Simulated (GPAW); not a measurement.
# CSO (Cm): the O K absorption edge

Aim: the near-edge shape at the O K edge of CSO (Cm), and what the core hole does to it.

Calculated with GPAW 26.7.0; X-ray absorption from dipole matrix elements to empty bands, plane-wave PAW LDA.

## 1. Set-up

Symmetry: Cm, No. 8, monoclinic system. Conventional cell: a = 5.201 Å, b = 7.256 Å, c = 4.245 Å, α = 90.00°, β = 102.67°, γ = 90.00°. Nearest to S lie 1 C at 1.56 Å. O has 1 C at 1.18 Å nearest. Nearest to C lie 1 O at 1.18 Å and 1 S at 1.56 Å. Farther neighbours and most contacts between anions are not listed.

As a file:

```cif
data_structure
_symmetry_space_group_name_H-M 'Cm'
_symmetry_Int_Tables_number 8
_cell_length_a 5.2014
_cell_length_b 7.2557
_cell_length_c 4.2450
_cell_angle_alpha 90.000
_cell_angle_beta 102.669
_cell_angle_gamma 90.000
_cell_volume 156.31
loop_
_atom_site_label
_atom_site_type_symbol
_atom_site_symmetry_multiplicity
_atom_site_Wyckoff_symbol
_atom_site_fract_x
_atom_site_fract_y
_atom_site_fract_z
_atom_site_occupancy
S1 S 2 a 0.31168 0.00000 0.99850 1
O1 O 2 a 0.78374 0.00000 0.43643 1
C1 C 2 a 0.58039 0.00000 0.24834 1
```

## 2. The field without a hole

The ground state comes first: it tells whether the system has a gap, which decides how the excited electron is treated.

File scf.py:

```python
import numpy as np
from ase import Atoms
from ase.parallel import parprint, paropen
from gpaw import GPAW, PW, FermiDirac, Mixer, MixerDif, setup_paths
from gpaw.test import gen
setup_paths.insert(0, '.')
gen('O', name='nch1s', xcname='LDA', corehole=(1, 0, 0), write_xml=True)
from gpaw.mpi import world
world.barrier()

atoms = Atoms('SOC',
    cell=[[2.600716, -3.627861, 0],
     [2.600716, 3.627861, 0],
     [-0.93099, 0, 4.141623]],
    scaled_positions=[[0.311682, 0.311682, 0.998505],
     [0.783742, 0.783742, 0.436429],
     [0.580387, 0.580387, 0.248345]],
    pbc=True)
atoms.calc = calc = GPAW(legacy_gpaw=True, mode=PW(500), xc='LDA', setups={1: 'nch1s'},
    kpts={'size': (6, 6, 6), 'gamma': True}, occupations=FermiDirac(0.05),
    charge=0, mixer=Mixer(0.1, 5, 50), maxiter=150,
    convergence={'density': 0.0001}, txt='scf.txt')
energy = atoms.get_potential_energy() + calc.get_reference_energy()
ef = calc.get_fermi_level()
out = dict(energy=energy, fermi=ef, forces=atoms.get_forces().tolist())
parprint(f'all-electron energy {energy:.4f} eV, Fermi level {ef:.4f} eV')
ev = np.array([[calc.get_eigenvalues(k, s) for k in range(len(calc.get_ibz_k_points()))] for s in range(calc.get_number_of_spins())])
out['homo'], out['lumo'], out['counts'] = ev[ev < ef].max(), ev[ev > ef].min(), sorted(set((ev < ef).sum((0, 2)).tolist()))
out['filled'] = (ev[:, 0] < ef).sum(1).tolist()
import json
with paropen('out.json', 'w') as f:
    json.dump(out, f)
```

On the command line:

```
OMP_NUM_THREADS=1 mpirun -n 4 gpaw python scf.py
```

Numbers of over 12 decimals in the logs are rounded to 6 here.

The log of the run:

```text
Input parameters:
  convergence: {density: 0.0001}
  kpts: {gamma: True,
         size: (6, 6, 6)}
  maxiter: 150
  mixer: {backend: pulay,
          beta: 0.1,
          method: separate,
          nmaxold: 5,
          weight: 50}
  mode: {ecut: 500.0,
         name: pw}
  occupations: {fixmagmom: False,
                name: fermi-dirac,
                width: 0.05}
  setups: {1: nch1s}

Initialize ...

[... PAW data sets ...]

Reference energy: -13871.294550  # eV

Spin-paired calculation

[... convergence settings ...]
Symmetries present (total): 2
  [... symmetry matrices ...]

216 k-points: 6 x 6 x 6 Monkhorst-Pack grid + [1/12,1/12,1/12]
68 k-points in the irreducible part of the Brillouin zone
       k-points in crystal coordinates                weights
   0:     0.00000000    0.00000000    0.00000000          1/216
   1:     0.00000000    0.00000000    0.16666667          2/216
   2:     0.00000000    0.00000000    0.33333333          2/216
   3:     0.00000000    0.00000000    0.50000000          1/216
   4:     0.16666667   -0.16666667    0.00000000          2/216
   5:     0.16666667   -0.16666667    0.16666667          4/216
   6:     0.16666667   -0.16666667    0.33333333          4/216
   7:     0.16666667   -0.16666667    0.50000000          2/216
   8:     0.16666667    0.00000000   -0.33333333          4/216
   9:     0.16666667    0.00000000   -0.16666667          4/216
          ...
  67:     0.50000000    0.50000000    0.50000000          1/216

Wave functions: Plane wave expansion
  Cutoff energy: 500.000 eV
  Number of coefficients (min, max): 1962, 2004
  Pulay-stress correction: 0.000000 eV/Ang^3 (de/decut=0.000000)
  Using FFTW library
  Wavefunction extrapolation:
    Improved wavefunction reuse through dual PAW basis

Occupation numbers: Fermi-Dirac:
  width: 0.0500  # eV

Eigensolver
   Davidson(niter=2)

Densities:
  Coarse grid: 24*24*24 grid
  Fine grid: 48*48*48 grid
  Total Charge: 0.000000

Density mixing:
  Method: separate
  Backend: pulay
  Linear mixing parameter: 0.1
  old densities: 5
  Width of damping distribution: 1.1
  Damping of long wavelength oscillations: 50

[... Hamiltonian set-up ...]
Number of atoms: 3
Number of atomic orbitals: 12
Number of bands in calculation: 12
Number of valence electrons: 16
Bands to converge: occupied

... initialized

Initializing position-dependent things.

Density initialized from atomic densities
Creating initial wave functions:
  12 bands from LCAO basis set

       S

              O
            C

Atomic positions and initial magnetic moments

Positions:
   0 S      0.691595   -0.000000    4.135431    ( 0.0000,  0.0000,  0.0000)
   1 O      3.670270    0.000000    1.807524    ( 0.0000,  0.0000,  0.0000)
   2 C      2.787637   -0.000000    1.028551    ( 0.0000,  0.0000,  0.0000)

Unit cell:
           periodic     x           y           z      points  spacing
  1. axis:    yes    2.600716   -3.627861    0.000000    24     0.1733
  2. axis:    yes    2.600716    3.627861    0.000000    24     0.1733
  3. axis:    yes   -0.930990    0.000000    4.141623    24     0.1726

  Lengths:   4.463754   4.463754   4.244972
  Angles:   97.341326  97.341326 108.728558

Effective grid spacing dv^(1/3) = 0.1781

iter:   1   -22.263201
iter:   2   -21.798375   -1.31  -0.97
iter:   3   -21.344233   -1.65  -1.06
iter:   4   -21.253323   -2.38  -1.26
iter:   5   -21.243360   -1.88  -1.46
iter:   6   -21.219876   -2.81  -1.75
iter:   7   -21.216662   -3.41  -2.21
iter:   8   -21.216387c  -4.39  -2.66
iter:   9   -21.216356c  -5.07  -2.89
iter:  10   -21.216348c  -5.81  -3.07
iter:  11   -21.216333c  -5.97  -3.16
iter:  12   -21.216334c  -6.46  -3.31
iter:  13   -21.216337c  -6.56  -3.43
iter:  14   -21.216336c  -6.91  -3.63
iter:  15   -21.216336c  -6.66  -3.82
iter:  16   -21.216336c  -7.86c -4.23c

Converged after 16 iterations.

Dipole moment: (-0.097217, -0.000000, -0.182094) |e|*Ang

Energy contributions relative to reference atoms: (reference = -13871.294550)

Kinetic:        +19.237616
Potential:      -22.049031
External:        +0.000000
XC:             -18.482957
Entropy (-ST):   -0.000000
Local:           +0.078037
SIC:             +0.000000
--------------------------
Free energy:    -21.216336
Extrapolated:   -21.216336

Showing only first 2 kpts
 Kpt  Band  Eigenvalues  Occupancy
  0     6     -2.72302    2.00000
  0     7     -2.60251    2.00000
  0     8      2.32701    0.00000
  0     9      2.34756    0.00000

  1     6     -2.81553    2.00000
  1     7     -2.59136    2.00000
  1     8      2.40647    0.00000
  1     9      2.42340    0.00000

Fermi level: -0.93375

Gap: 4.786 eV
Transition (v -> c):
  (s=0, k=48, n=7, [0.50, 0.00, 0.00]) -> (s=0, k=9, n=8, [0.17, 0.00, -0.17])
Direct/indirect transitions are different
Direct gap: 4.878 eV
Transition at: (s=0, k=9, n=7, [0.17, 0.00, -0.17])

Forces in eV/Ang:
  0 S     0.08827    0.00000    0.08103
  1 O    -0.86954    0.00000   -0.76160
  2 C     0.77986    0.00000    0.67878
Scalar-relativistic atomic LDA calculation for O (Oxygen, Z=8)
Core hole in 1s state (1s occupation: 2.0)
300 radial gridpoints.
|------------------------------------------------|
|------------------------------------------------|
[... the atom generator's iteration count ...]

Energy contributions:
-------------------------
Kinetic:      +74.266897
XC:            -7.772280
Potential:   -141.018865
-------------------------
Total:        -74.524248

state      eigenvalue         ekin         rmax
-----------------------------------------------
1s^2.0 :   -18.772897    28.821965        0.130
2s^2.0 :    -0.872866     3.204810        0.874
2p^4.0 :    -0.337925     2.553337        0.813
-----------------------------------------------
(units: Bohr and Hartree)

Generating PAW setup
Kinetic energy of the core from tauc = 57.689706
Cutoffs:
rc(s)=1.300
rc(p)=1.130
rc(d)=1.170
rc(vbar)=1.300
rc(comp)=1.260
rc(nct)=1.300

Kinetic energy of the core states: 57.643930
Charge: 0.0
Core electrons: 2.0
Valence electrons: 6.0
Pseudo-core charge: 0.000776
Shape function alpha=6.299
Pseudo-electron charge 5.666261
state    eigenvalue         norm
--------------------------------
2s(2) :    -0.872866     1.079797
*s    :     0.127134
2p(4) :    -0.337925     0.876472
*p    :     0.662075
*d    :     0.000000
--------------------------------

Diagonalizing with gridspacing h=0.050

state   all-electron     PAW
-------------------------------
2s:      -0.872866    -0.873954
2p:      -0.337925    -0.341740
*d:                    0.050276
*f:                    0.077289
-------------------------------
all-electron energy -13892.5109 eV, Fermi level -0.9338 eV
```

Run time: 7.9 s. Hardware: 4 MPI ranks of Arm Neoverse V2, shared host; peak memory 0.18 GiB.

The mesh shows a gap of 4.79 eV, so the hole is first treated in a charged cell, without the excited electron.

## 3. Spectrum without a core hole, O atom 2

Without a hole the spectrum is the empty density of states of the right symmetry on the absorber, weighted by matrix elements. It needs only the small cell and serves as the baseline. The data set with a hole of occupation 0 only carries the core orbital.

The absorber has 1 C at 1.18 Å (terminal, site symmetry m).

File xas.py:

```python
import numpy as np
from ase import Atoms
from ase.parallel import parprint, paropen
from gpaw import GPAW, PW, FermiDirac, Mixer, MixerDif, setup_paths
from gpaw.test import gen
setup_paths.insert(0, '.')
gen('O', name='nch1s', xcname='LDA', corehole=(1, 0, 0), write_xml=True)
from gpaw.mpi import world
world.barrier()

atoms = Atoms('SOC',
    cell=[[2.600716, -3.627861, 0],
     [2.600716, 3.627861, 0],
     [-0.93099, 0, 4.141623]],
    scaled_positions=[[0.311682, 0.311682, 0.998505],
     [0.783742, 0.783742, 0.436429],
     [0.580387, 0.580387, 0.248345]],
    pbc=True)
atoms.calc = calc = GPAW(legacy_gpaw=True, mode=PW(500), xc='LDA', setups={1: 'nch1s'},
    kpts={'size': (6, 6, 6), 'gamma': True}, occupations=FermiDirac(0.02),
    charge=0, mixer=Mixer(0.1, 5, 50), maxiter=150,
    convergence={'density': 0.0001}, txt='scf.txt')
energy = atoms.get_potential_energy() + calc.get_reference_energy()
ef = calc.get_fermi_level()
out = dict(energy=energy, fermi=ef, forces=atoms.get_forces().tolist())
parprint(f'all-electron energy {energy:.4f} eV, Fermi level {ef:.4f} eV')
ev = np.array([[calc.get_eigenvalues(k, s) for k in range(len(calc.get_ibz_k_points()))] for s in range(calc.get_number_of_spins())])
out['homo'], out['lumo'], out['counts'] = ev[ev < ef].max(), ev[ev > ef].min(), sorted(set((ev < ef).sum((0, 2)).tolist()))
out['filled'] = (ev[:, 0] < ef).sum(1).tolist()

from ase.units import Ha
from gpaw.xas import dipole_matrix_elements
nb = int(calc.get_number_of_electrons() / 2) + 50
top, nb = nb, nb + 8 + nb // 12
nscf = calc.fixed_density(kpts={'size': (6, 6, 6), 'gamma': True}, nbands=nb,
    convergence={'bands': top, 'eigenstates': 1e-5}, maxiter=60, txt='nscf.txt')
cell = atoms.cell.array
ops = [cell.T @ U.T @ np.linalg.inv(cell.T) for U in nscf.wfs.kd.symmetry.op_scc]
filled = [8]  # bands filled in the ground state, by spin
E = np.arange(-25, 34, 0.1)
fwhm = np.interp(E, [4, 25], [0.9, 3.5])
Y, X, zero, highest = 0, 0, 1e9, 1e9
for spin in range(nscf.get_number_of_spins()):
    wfs = nscf.wfs
    A = dipole_matrix_elements(wfs.setups[1])
    eps = np.zeros((wfs.kd.nibzkpts, nb))
    d = np.zeros((3, A.shape[1], wfs.kd.nibzkpts, nb), complex)
    for kpt in wfs.kpt_u:
        if kpt.s == spin and 1 in kpt.P_ani:
            eps[kpt.k] = kpt.eps_n * Ha
            d[:, :, kpt.k] = (kpt.weight * wfs.nspins / 2) ** 0.5 * np.inner(A, kpt.P_ani[1])
    world.sum(eps)
    world.sum(d)
    T = np.einsum('amkn,bmkn->abkn', d, d.conj()).real
    T = sum(np.einsum('ai,ijkn,bj->abkn', R, T, R) for R in ops) / len(ops)
    empty = np.ones_like(eps, bool) & (np.arange(nb) >= filled[spin])
    zero, highest = min(zero, eps[empty].min()), min(highest, eps[:, top - 1].min())
    lines = [(eps, T, empty)] if spin == 0 else lines + [(eps, T, empty)]
for eps, T, empty in lines:
    f = np.einsum('aakn->akn', T).reshape(3, -1)
    x = eps.ravel() - zero
    w = np.interp(x, E, fwhm) / 2.35482
    g = np.exp(-0.5 * ((E[:, None] - x) / w) ** 2) / (w * (2 * np.pi) ** 0.5)
    Y = Y + (f * empty.ravel()) @ g.T
    X = X + (f * ~empty.ravel()) @ g.T
out.update(E=E.round(2).tolist(), xas=Y.tolist(), xes=X.tolist(), zero=zero, valid=highest - zero, nk=len(eps), nb=nb)
for i in range(0, len(E), 10):
    parprint(f'{E[i]:7.2f}', *(f'{v:10.3e}' for v in Y[:, i]))
import json
with paropen('out.json', 'w') as f:
    json.dump(out, f)
```

On the command line:

```
OMP_NUM_THREADS=1 mpirun -n 4 gpaw python xas.py
```

The log of the run:

```text
Input parameters:
  convergence: {density: 0.0001}
  kpts: {gamma: True,
         size: (6, 6, 6)}
  maxiter: 150
  mixer: {backend: pulay,
          beta: 0.1,
          method: separate,
          nmaxold: 5,
          weight: 50}
  mode: {ecut: 500.0,
         name: pw}
  occupations: {fixmagmom: False,
                name: fermi-dirac,
                width: 0.02}
  setups: {1: nch1s}

Initialize ...

[...]
*p    :     0.662075
*d    :     0.000000
--------------------------------

Diagonalizing with gridspacing h=0.050

state   all-electron     PAW
-------------------------------
2s:      -0.872866    -0.873954
2p:      -0.337925    -0.341740
*d:                    0.050276
*f:                    0.077289
-------------------------------
all-electron energy -13892.5109 eV, Fermi level -0.9338 eV
[...]
32.00  7.681e-05  5.644e-05  7.014e-05
  33.00  6.560e-05  5.903e-05  6.477e-05
[key lines of the parts left out:]
Converged after 16 iterations.
Dipole moment: (-0.097217, -0.000000, -0.182094) |e|*Ang
Free energy:    -21.216336
Fermi level: -0.93375
```

Run time: 31 s. Hardware: 4 MPI ranks; peak memory 0.29 GiB; 2.1 min of CPU time.

The O K spectrum, O atom 2, no core hole (energy from the lowest empty level; intensity scaled to a mean of 1 over the first 20 eV; polarised curves are means over the symmetry-equivalent atoms):

| E (eV) | isotropic | ε ∥ x | ε ∥ y | ε ∥ z |
| --- | --- | --- | --- | --- |
| -2.0 | 0.00 | 0.00 | 0.00 | 0.00 |
| -1.4 | 0.00 | 0.00 | 0.00 | 0.00 |
| -0.8 | 0.14 | 0.10 | 0.18 | 0.13 |
| -0.2 | 2.65 | 1.79 | 3.89 | 2.26 |
| 0.4 | 6.63 | 4.27 | 10.20 | 5.42 |
| 1.0 | 2.62 | 1.83 | 3.73 | 2.31 |
| 1.6 | 0.34 | 0.37 | 0.32 | 0.33 |
| 2.2 | 0.43 | 0.65 | 0.18 | 0.45 |
| 2.8 | 0.58 | 0.85 | 0.15 | 0.72 |
| 3.4 | 0.87 | 1.01 | 0.52 | 1.07 |
| 4.0 | 0.66 | 0.61 | 0.70 | 0.68 |
| 4.6 | 0.60 | 0.52 | 0.66 | 0.62 |
| 5.2 | 0.71 | 0.78 | 0.52 | 0.83 |
| 5.8 | 0.55 | 0.70 | 0.32 | 0.63 |
| 6.4 | 0.41 | 0.55 | 0.25 | 0.42 |
| 7.0 | 0.42 | 0.51 | 0.34 | 0.43 |
| 7.6 | 0.57 | 0.63 | 0.50 | 0.58 |
| 8.2 | 0.68 | 0.80 | 0.58 | 0.66 |
| 8.8 | 0.72 | 0.87 | 0.57 | 0.71 |
| 9.4 | 0.74 | 0.89 | 0.58 | 0.75 |
| 10.0 | 0.78 | 0.92 | 0.67 | 0.77 |
| 10.6 | 0.86 | 0.94 | 0.82 | 0.81 |
| 11.2 | 0.96 | 0.96 | 0.98 | 0.95 |
| 11.8 | 1.08 | 1.01 | 1.06 | 1.17 |
| 12.4 | 1.12 | 1.04 | 1.02 | 1.29 |
| 13.0 | 1.03 | 0.99 | 0.91 | 1.18 |
| 13.6 | 0.92 | 0.94 | 0.81 | 1.00 |
| 14.2 | 0.89 | 1.01 | 0.75 | 0.92 |
| 14.8 | 0.92 | 1.14 | 0.69 | 0.94 |
| 15.4 | 0.93 | 1.20 | 0.63 | 0.97 |
| 16.0 | 0.90 | 1.16 | 0.59 | 0.96 |
| 16.6 | 0.86 | 1.07 | 0.59 | 0.92 |
| 17.2 | 0.83 | 1.00 | 0.60 | 0.88 |
| 17.8 | 0.82 | 0.96 | 0.61 | 0.88 |
| 18.4 | 0.82 | 0.95 | 0.61 | 0.91 |
| 19.0 | 0.83 | 0.94 | 0.60 | 0.94 |
| 19.6 | 0.83 | 0.94 | 0.60 | 0.96 |
| 20.2 | 0.84 | 0.95 | 0.62 | 0.95 |
| 20.8 | 0.84 | 0.96 | 0.63 | 0.92 |
| 21.4 | 0.83 | 0.95 | 0.65 | 0.88 |
| 22.0 | 0.81 | 0.93 | 0.66 | 0.83 |
| 22.6 | 0.78 | 0.89 | 0.67 | 0.78 |
| 23.2 | 0.75 | 0.85 | 0.67 | 0.74 |
| 23.8 | 0.73 | 0.81 | 0.67 | 0.72 |
| 24.4 | 0.72 | 0.78 | 0.67 | 0.72 |
| 25.0 | 0.73 | 0.77 | 0.68 | 0.73 |
| 25.6 | 0.75 | 0.78 | 0.69 | 0.77 |
| 26.2 | 0.78 | 0.81 | 0.71 | 0.82 |
| 26.8 | 0.82 | 0.86 | 0.71 | 0.88 |
| 27.4 | 0.85 | 0.93 | 0.69 | 0.93 |
| 28.0 | 0.87 | 1.01 | 0.65 | 0.96 |
| 28.6 | 0.88 | 1.07 | 0.61 | 0.97 |
| 29.2 | 0.87 | 1.10 | 0.58 | 0.95 |
| 29.8 | 0.85 | 1.09 | 0.56 | 0.91 |
| 30.4 | 0.83 | 1.05 | 0.56 | 0.87 |
| 31.0 | 0.79 | 0.98 | 0.58 | 0.83 |
| 31.6 | 0.76 | 0.89 | 0.60 | 0.79 |

Main maxima below 24 eV (height): 0.4 eV (6.63), 3.5 eV (0.89), 5.1 eV (0.71) and 12.3 eV (1.12). A K edge sees empty p states on the absorber.

The same matrix elements for filled bands give the O K emission of O atom 2 (ground-state approximation; energy from the lowest empty level, largest value 1):

| E (eV) | emission |
| --- | --- |
| -24.00 | 0.00 |
| -23.25 | 0.00 |
| -22.50 | 0.00 |
| -21.75 | 0.00 |
| -21.00 | 0.00 |
| -20.25 | 0.00 |
| -19.50 | 0.00 |
| -18.75 | 0.00 |
| -18.00 | 0.00 |
| -17.25 | 0.00 |
| -16.50 | 0.00 |
| -15.75 | 0.00 |
| -15.00 | 0.00 |
| -14.25 | 0.00 |
| -13.50 | 0.00 |
| -12.75 | 0.00 |
| -12.00 | 0.02 |
| -11.25 | 0.29 |
| -10.50 | 0.22 |
| -9.75 | 0.33 |
| -9.00 | 0.99 |
| -8.25 | 0.13 |
| -7.50 | 0.00 |
| -6.75 | 0.00 |
| -6.00 | 0.02 |
| -5.25 | 0.35 |
| -4.50 | 0.19 |
| -3.75 | 0.00 |
| -3.00 | 0.00 |
| -2.25 | 0.00 |
| -1.50 | 0.00 |
| -0.75 | 0.00 |
| 0.00 | 0.00 |
| 0.75 | 0.00 |
| 1.50 | 0.00 |
| 2.25 | 0.00 |
| 3.00 | 0.00 |

Emission maxima: -11.0 eV (0.38), -9.2 eV (1.00) and -5.0 eV (0.42).

## 4. Supercell without a hole, the energy reference

The photon energy needs a difference of total energies, so the cell and mesh of the coming hole run are first run without a hole.

scf.py, as its differences from that of step 2:

```diff
@@ -10,12 +10,21 @@
 
-atoms = Atoms('SOC',
-    cell=[[2.600716, -3.627861, 0],
-     [2.600716, 3.627861, 0],
-     [-0.93099, 0, 4.141623]],
-    scaled_positions=[[0.311682, 0.311682, 0.998505],
-     [0.783742, 0.783742, 0.436429],
-     [0.580387, 0.580387, 0.248345]],
+atoms = Atoms('S4O4C4',
+    cell=[[3.531706, 3.627861, -4.141623],
+     [3.531706, -3.627861, -4.141623],
+     [-6.871158, 3.627861, -4.141623]],
+    scaled_positions=[[0.90621475, 0.5007475, 0.59453275],
+     [0.15621475, 0.0007475, 0.84453275],
+     [0.40621475, 0.5007475, 0.09453275],
+     [0.65621475, 0.0007475, 0.34453275],
+     [0.28276375, 0.7817855, 0.49902175],
+     [0.53276375, 0.2817855, 0.74902175],
+     [0.78276375, 0.7817855, 0.99902175],
+     [0.03276375, 0.2817855, 0.24902175],
+     [0.22810725, 0.8758275, 0.64772025],
+     [0.47810725, 0.3758275, 0.89772025],
+     [0.72810725, 0.8758275, 0.14772025],
+     [0.97810725, 0.3758275, 0.39772025]],
     pbc=True)
-atoms.calc = calc = GPAW(legacy_gpaw=True, mode=PW(500), xc='LDA', setups={1: 'nch1s'},
-    kpts={'size': (6, 6, 6), 'gamma': True}, occupations=FermiDirac(0.05),
+atoms.calc = calc = GPAW(legacy_gpaw=True, mode=PW(500), xc='LDA', setups={4: 'nch1s'},
+    kpts={'size': (4, 4, 4), 'gamma': True}, occupations=FermiDirac(0.02),
     charge=0, mixer=Mixer(0.1, 5, 50), maxiter=150,
```

On the command line:

```
OMP_NUM_THREADS=1 mpirun -n 4 gpaw python scf.py
```

The log of the run:

```text
Input parameters:
  convergence: {density: 0.0001}
  kpts: {gamma: True,
         size: (4, 4, 4)}
  maxiter: 150
  mixer: {backend: pulay,
          beta: 0.1,
          method: separate,
          nmaxold: 5,
          weight: 50}
  mode: {ecut: 500.0,
         name: pw}
  occupations: {fixmagmom: False,
                name: fermi-dirac,
                width: 0.02}
  setups: {4: nch1s}

Initialize ...

[...]
warnings.warn(
<dir> UserWarning: Using symmetrized grid: (48,48,48).

  warnings.warn('Using symmetrized grid: ({},{},{}).\n'.format(*N_c))
<dir> UserWarning: Using symmetrized grid: (48,48,48).

  warnings.warn('Using symmetrized grid: ({},{},{}).\n'.format(*N_c))
<dir> UserWarning: Using symmetrized grid: (48,48,48).

  warnings.warn('Using symmetrized grid: ({},{},{}).\n'.format(*N_c))
all-electron energy -55570.0444 eV, Fermi level -0.9333 eV
[key lines of the parts left out:]
Converged after 18 iterations.
Dipole moment: (5.871548, -2.159658, -3.096623) |e|*Ang
Free energy:    -84.866186
Fermi level: -0.93333
```

It took 86 s on 4 MPI ranks; peak memory 0.38 GiB; 5.7 min of CPU time.

Reference energy: -55570.044 eV with the cores included.

(Continued in part 2 of 3.)

[Banner, clock and machine lines of the logs are left out without a mark of their own.]

[Logs are printed without paths, hosts, clocks, repeated set-up lines and the standing remarks that a program may print on its own settings, such as how far it seeks lower states.]

[Hosts, paths, dates, database ids (printed as entryN), source tags and the programs' standing remarks are cut or masked in the printed files.]

[Lists of maxima count a maximum above −3 eV only where it reaches 4 % of the highest in the window and stands out from its surroundings by 2 % of it (1.5 % where it reaches 55 %); shoulders and weaker maxima are passed over, and of the rest the first, up to two pre-edge ones and the few strongest are named.]
